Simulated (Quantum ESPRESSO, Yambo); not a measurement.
# Quasiparticle gap of ZrSeS (1T monolayer (Janus)) in Yambo, part 3 of 3

Aim: the G0W0 gap of ZrSeS (1T monolayer (Janus)) on PBE, step by step.

Quantum ESPRESSO 7.5 and Yambo 5.3.0; PBE and many-body steps on it, plane waves. Known limits of the many-body steps: not at the basis limit; exchange with frozen shells missing; no spin-orbit coupling.

So far. Step 3 (Bands along the symmetry lines): The gap is 0.757 eV, −0.019 eV from the run before at this level. Step 4 (Empty states on the mesh, 6×6×1 mesh, 46 bands): On this mesh the gap is 0.757 eV.

### Step 6. Screening and self-energy, 6×6×1 mesh, 46 bands, screening to 54.4 eV

G0W0 replaces the xc potential by the self-energy, built once from these orbitals. Only a window of levels is corrected, while the sums run over the empty bands that the input names.

This step: G0W0 on PBE, plane waves, norm-conserving pseudopotentials.

The input, gw1.in:

```
HF_and_locXC
gw0
dyson
ppa
em1d
rim_cut
rim_w
RandQpts= 3000000
RandGvec= 100 RL
CUTGeo= "slab z"
RandGvecW= 9 RL
EXXRLvcs= 78 Ry
VXCRLvcs= 312 Ry
Chimod= "HARTREE"
% BndsRnXp
 1 | 46 |
%
NGsBlkXp= 4 Ry
% LongDrXp
 1 | 1 | 0 |
%
% GbndRnge
 1 | 46 |
%
DysSolver= "n"
ExtendOut
PPAPntXp= 27.21138 eV
% QPkrange
 1 | 1 | 16 | 19 |
 4 | 4 | 16 | 19 |
%
```

Run with:

```sh
OMP_NUM_THREADS=1 mpirun -n 4 yambo -F gw1.in -J gw1 -C gw1 > gw1.log
```

The log of the run:

```text
 Yambo, version 5.3.0

 [02] CORE Variables Setup
 =========================

  [... cell, symmetries and grids as in the set-up ...]

  [02.05] Energies & Occupations
  ==============================

  [X] === General ===
  [X] Electronic Temperature                        :  0.000000  0.000000 [eV K]
  [X] Bosonic    Temperature                        :  0.000000  0.000000 [eV K]
  [X] Finite Temperature mode                       : no
  [X] El. density                                   :  0.17468E+24 [cm-3]
  [X] Fermi Level                                   : -0.627860 [eV]

  [X] === Gaps and Widths ===
  [X] Conduction Band Min                           :  0.757406 [eV]
  [X] Valence Band Max                              :  0.000000 [eV]
  [X] Filled Bands                                  :  17
  [X] Empty Bands                                   :   18   46
  [X] Direct Gap                                    :  1.264263 [eV]
  [X] Direct Gap localized at k                     :  1
  [X] Indirect Gap                                  :  0.757406 [eV]
  [X] Indirect Gap between kpts                     :   1   4
  [X] Last valence band width                       :  1.872880 [eV]
  [X] 1st conduction band width                     :  1.206504 [eV]

 [03] Transferred momenta grid and indexing
 ==========================================

 IBZ Q-points                                      :   7
 BZ  Q-points                                      :   36

 K/Q-points units:
 rlu = crystal or reduced units; cc = cartesian coordinates; iku = interal k-units

 Q [1]          [rlu]:  0.000000  0.000000  0.000000
 Q [2]          [rlu]: -0.13730E-16  0.16667       0.0000
 Q [3]          [rlu]: -0.27460E-16  0.33333       0.0000
 Q [4]          [rlu]:  0.41190E-16 -0.50000       0.0000
 Q [5]          [rlu]:  0.166667  0.166667  0.000000
 Q [6]          [rlu]:  0.166667  0.333333  0.000000
 Q [7]          [rlu]:  0.333333  0.333333  0.000000

 [04] Coloumb potential Random Integration (RIM)
 ===============================================

 Performing RIM of v_slab

  [04.01] RIM initialization
  ==========================

  * Diagonal components only detected *

  8 x (sBL volume)        :  0.041965 [a.u.]
  sBZ random points       :  3000000
  Points outside the sBZ  :  24001124
  RL volume               :  0.188845 [a.u.]
  Integrated volume       :  0.188836 [a.u.]

  [04.02] RIM integrals
  =====================

  Gamma point sphere radius             :  0.040088 [a.u.]
  Points outside the sphere             :  2398760
  [Int_sBZ(q=0) 1/q^2]*(Vol_sBZ)^(-1/3) =:  7.546339
                                 should be <:  7.795600

  Summary of Coulomb integrals for non-metallic bands |Q|[au] RIM/Bare

  Q [1] 0.100000E-4 0.968025 * Q [2] 0.170728 1.024959
  Q [5] 0.295710 1.031685 * Q [3] 0.341456 1.027770
  Q [6] 0.451704 1.018638 * Q [4] 0.512185 1.015183
  Q [7] 0.591420 1.011376
  Non-periodic chartesian directions : none
  Optical renormalization            :  30.23562 [au]
  Polarizability dimension           : length

 [05] Coloumb potential CutOffslab
 =================================

 Cut directionsZ
 Slab Cutoff:Z
 Symmetry test passed : yes

 [06] Dipoles
 ============

  [06.01] Setup: observables and procedures
  =========================================

  [WARNING] [x,Vnl] slows the Dipoles computation. To neglect it rename the ns.kb_pp file

 [07] Dynamic Dielectric Matrix (PPA)
 ====================================

 [WR./gw1//ndb.pp]---------------------------------------------------------------
  Brillouin Zone Q/K grids (IBZ/BZ)                :    7   36    7   36
  RL vectors                                       :  18355 [WF]
  Coulomb cutoff potential                         : slab z
  Electronic Temperature                           :  0.000000 [K]
  Bosonic    Temperature                           :  0.000000 [K]
  PPA    diel. fun.  energies                      : Perdew, Burke & Ernzerhof(X)+Perdew, Burke & Ernzerhof(C)
  wavefunctions                                    : Perdew, Burke & Ernzerhof(X)+Perdew, Burke & Ernzerhof(C)
  Global Gauge                                     : length
  X matrix size                                    :  181
  X band range                                     :    1   46
  X e/h energy range                               : -1.000000 -1.000000 [eV]
  X Time ordering                                  : R
  X Hxc Kernel                                     : HARTREE
  X Drude frequency                                :  0.000000  0.000000
  X poles                                          :  100.0000 [o/o]
  RL vectors in the sum                            :  18355
  [r,Vnl] included                                 : yes
  Field direction                                  :  0.707107E-5  0.707107E-5   0.00000
  BZ energy Double Grid                            : no
  BZ energy DbGd points                            : 0
  BZ Q point size factor                           : -1.000000
  X Optical Averaged directions                    : none

 [08] Local Exchange-Correlation + Non-Local Fock
 ================================================

 [VXC] Plane waves :  122137
 [EXS] Plane waves :  15193

 QP @ state[ 1 ] K range:  1  1
 QP @ state[ 1 ] b range:  16  19
 QP @ state[ 2 ] K range:   4   4
 QP @ state[ 2 ] b range:  16  19

 [xc] Functional : Perdew, Burke & Ernzerhof(X)+Perdew, Burke & Ernzerhof(C)
 [xc] LIBXC used to calculate xc functional
  PP Number of Atomic Species                      :  3
  NLCC RL compoments                               :  122137
  PP Number of Atomic Species                      :  3
  NLCC RL compoments                               :  122137

 [xc] E_xc :  -19.90001 [Ha]
      E_xc :  -39.80002 [Ry]

  Local XC kind (lXC) : Perdew, Burke & Ernzerhof(X)+Perdew, Burke & Ernzerhof(C)
  Non-Local XC kind (nlXC) : Hartree-Fock

  Corrections @ K [1] :  [eV]
 <16|nlXC|16> = -16.62550 -0.17998E-17 <16|lXC|16> = -13.92693  0.000000
 <17|nlXC|17> = -16.62550 -0.10748E-16 <17|lXC|17> = -13.92693 -0.18882E-15
 <18|nlXC|18> = -8.631939 -0.17814E-17 <18|lXC|18> = -13.94310  0.000000
 <19|nlXC|19> = -8.631961  0.14633E-17 <19|lXC|19> = -13.94313  0.000000

  Corrections @ K [4] :  [eV]
 <16|nlXC|16> = -16.32137 -0.51584E-17 <16|lXC|16> = -12.83572  0.94408E-16
 <17|nlXC|17> = -16.66375  0.27575E-17 <17|lXC|17> = -13.43753  0.94408E-16
 <18|nlXC|18> = -8.501215  0.28801E-17 <18|lXC|18> = -12.96635  0.000000
 <19|nlXC|19> = -8.657458 -0.17846E-17 <19|lXC|19> = -15.21304  0.000000

 [09] Dyson equation: Newton solver
 ==================================

  [09.01] RIM-W interpolation
  ===========================

  [WARNING] RIM-W works only for 2D semiconductors with slab cutoff
  Found compatible q grid: 2D
  q_min[ 1 ]:  0.16667      0.82011E-11   0.0000     [rlu]
   0.166667  0.083333  0.000000 [iku]
  q_min[ 2 ]:  0.13730E-16  0.16667       0.0000     [rlu]
  -0.10270E-10  0.16667       0.0000     [iku]
  G-vectors :   9
  G-vectors loaded:   63
  Number of interpolated frequencies:  2

  Evaluating coefficients q = 0
  Evaluating coefficients q = 0

  [09.02] RIM-W integrals
  =======================

  8 x (sBL volume)        :  0.041965 [a.u.]
  sBZ random points       :  3000000
  Points outside the sBZ  :  24001124
  RL volume               :  0.188845 [a.u.]
  Integrated volume       :  0.188836 [a.u.]

  [09.03] RIM integrals
  =====================

  Comparison between head Wc = W - v averages: < Wc > [au] RIM-W/RIM

   < -Wc [Q = 1] > 0.372564E-1 0.613188E-4 * < -Wc [Q = 2] > 0.004974 0.004793
   < -Wc [Q = 3] > 0.894809E-3 0.876779E-3 * < -Wc [Q = 4] > 0.302496E-3 0.299263E-3
   < -Wc [Q = 5] > 0.001304 0.001273 * < -Wc [Q = 6] > 0.427552E-3 0.422613E-3
   < -Wc [Q = 7] > 0.202374E-3 0.200970E-3

  Comparison between head Wc = W - v averages: < Wc > [au] RIM-W/RIM

   < -Wc [G = 1,G`=0] > 0.372564E-1 0.613188E-4 * < -Wc [G = 2,G`=0] >-0.002107 0.000000
   < -Wc [G = 3,G`=0] >-0.002107 0.000000 * < -Wc [G = 4,G`=0] > 0.348203E-4  0.00000
   < -Wc [G = 5,G`=0] > 0.348390E-4  0.00000 * < -Wc [G = 6,G`=0] > 0.126554E-3  0.00000
   < -Wc [G = 7,G`=0] > 0.126519E-3  0.00000 * < -Wc [G = 8,G`=0] >-0.326242E-4  0.00000
   < -Wc [G = 9,G`=0] >-0.326178E-4  0.00000

 [10] G0W0 (W PPA)
 =================

 [  GW  ] Bands range     :    1   46
 [GW/PPA] G damping       :  0.100000 [eV]

 QP @ state[ 1 ] K range:  1  1
 QP @ state[ 1 ] b range:  16  19
 QP @ state[ 2 ] K range:   4   4
 QP @ state[ 2 ] b range:  16  19

  Sc/G bands                                       :    1   46
  Sc/G damping                                     :  0.100000 ev
  Sc bands terminator                              : no
  Sx RL components                                 :  15193

  QP @ state[ 1 ] K range                          :  1  1
  QP @ state[ 1 ] b range                          :  16  19
  QP @ state[ 2 ] K range                          :   4   4
  QP @ state[ 2 ] b range                          :  16  19
  GF energies kind                                 : Perdew, Burke & Ernzerhof(X)+Perdew, Burke & Ernzerhof(C)
  GF WF`s kind                                     : Perdew, Burke & Ernzerhof(X)+Perdew, Burke & Ernzerhof(C)
  Xs energies kind                                 : Perdew, Burke & Ernzerhof(X)+Perdew, Burke & Ernzerhof(C)
  Xs WF`s kind                                     : Perdew, Burke & Ernzerhof(X)+Perdew, Burke & Ernzerhof(C)

 [14] Game Over & Game summary
```

This step gave:

```
G0W0 gap on the points computed              : 2.406 eV
starting gap on the mesh                     : 0.7574 eV
k of the valence top                         : 0, 0, 0
k of the conduction bottom                   : 0, -0.5, 0
least direct G0W0 gap on the computed points : 3.154 eV
Z at the valence top                         : 0.7464
Z at the conduction bottom                   : 0.7416
```

The gap on the mesh goes from 0.76 eV to 2.41 eV, a correction of +1.65 eV.

Limits: finite bands, cutoff and mesh; exchange with frozen shells missing; no spin-orbit coupling. v1 is the top filled band, c1 the lowest empty one. Levels before and after the correction, in eV, zero at the valence-band top of each column:

|  | conduction bottom | valence top |
| --- | --- | --- |
| Kohn-Sham | 0.76 | 0.00 |
| G0W0 | 2.41 | 0.00 |

```csv
,level,energy (eV)
Kohn-Sham,Γ v2-v1,0.000
Kohn-Sham,Γ c1-c2,1.264
Kohn-Sham,(0 -0.5 0) v2,-1.411
Kohn-Sham,(0 -0.5 0) v1,-1.012
Kohn-Sham,(0 -0.5 0) c1,0.757
Kohn-Sham,(0 -0.5 0) c2,2.813
G0W0,Γ v2-v1,0.000
G0W0,Γ c1-c2,3.154
G0W0,(0 -0.5 0) v2,-1.586
G0W0,(0 -0.5 0) v1,-1.121
G0W0,(0 -0.5 0) c1,2.406
G0W0,(0 -0.5 0) c2,4.896
```

### Step 7. Where the time went

Times are wall times on the hardware named with each run, good to a factor of about two.

```csv
step,time,memory (GiB)
ground state,18 s,0.61
bands along the symmetry lines,12 s,0.48
empty states on the mesh,10 s,0.62
```

### Step 8. What came out

```
PBE gap              : 0.76 eV, indirect
G0W0 gap on the mesh : 2.41 eV
GW settings          : 6×6×1 mesh, 46 bands, screening to 54.4 eV, Godby-Needs plasmon pole
known limits         : not at the basis limit; exchange with frozen shells missing; no spin-orbit coupling
```

What this shows: G0W0 moves the gap on the mesh from 0.76 eV to 2.41 eV (+1.65 eV), with Z of 0.75 and 0.74 at the edges. Only 2 of the mesh's irreducible points were corrected, so a valley elsewhere could overtake. The dearest step here is «screening and self-energy». Bands and cutoff are finite, so the gap is not at the basis limit. The miss can reach some tenths of an eV and take either sign; the mesh is an error of its own. In the G0W0 run levels were corrected at 2 k points alone, so a gap called «on the mesh» is the least over those, and an edge elsewhere would be missed. The norm-conserving file of at least one element keeps a d shell over frozen s and p shells of the same row. Exchange with those shells is missing from the self-energy, an error of 0.3 to 0.9 eV in cases checked, whose sign depends on which edge lies on those atoms. The many-body steps are scalar-relativistic: spin-orbit coupling is not in them.

[Paths, hosts, dates, memory and timing lines, banners, echoed tables and standing remarks are left out of the program output.]

[Logs are printed without paths, hosts, clocks, repeated set-up lines and the standing remarks that a program may print on its own settings, such as how far it seeks lower states.]

[Runs of the session that timed out or met a known fault of the program may be left out.]

[Hosts, paths, dates, database ids (printed as entryN), source tags and the programs' standing remarks are cut or masked in the printed files.]
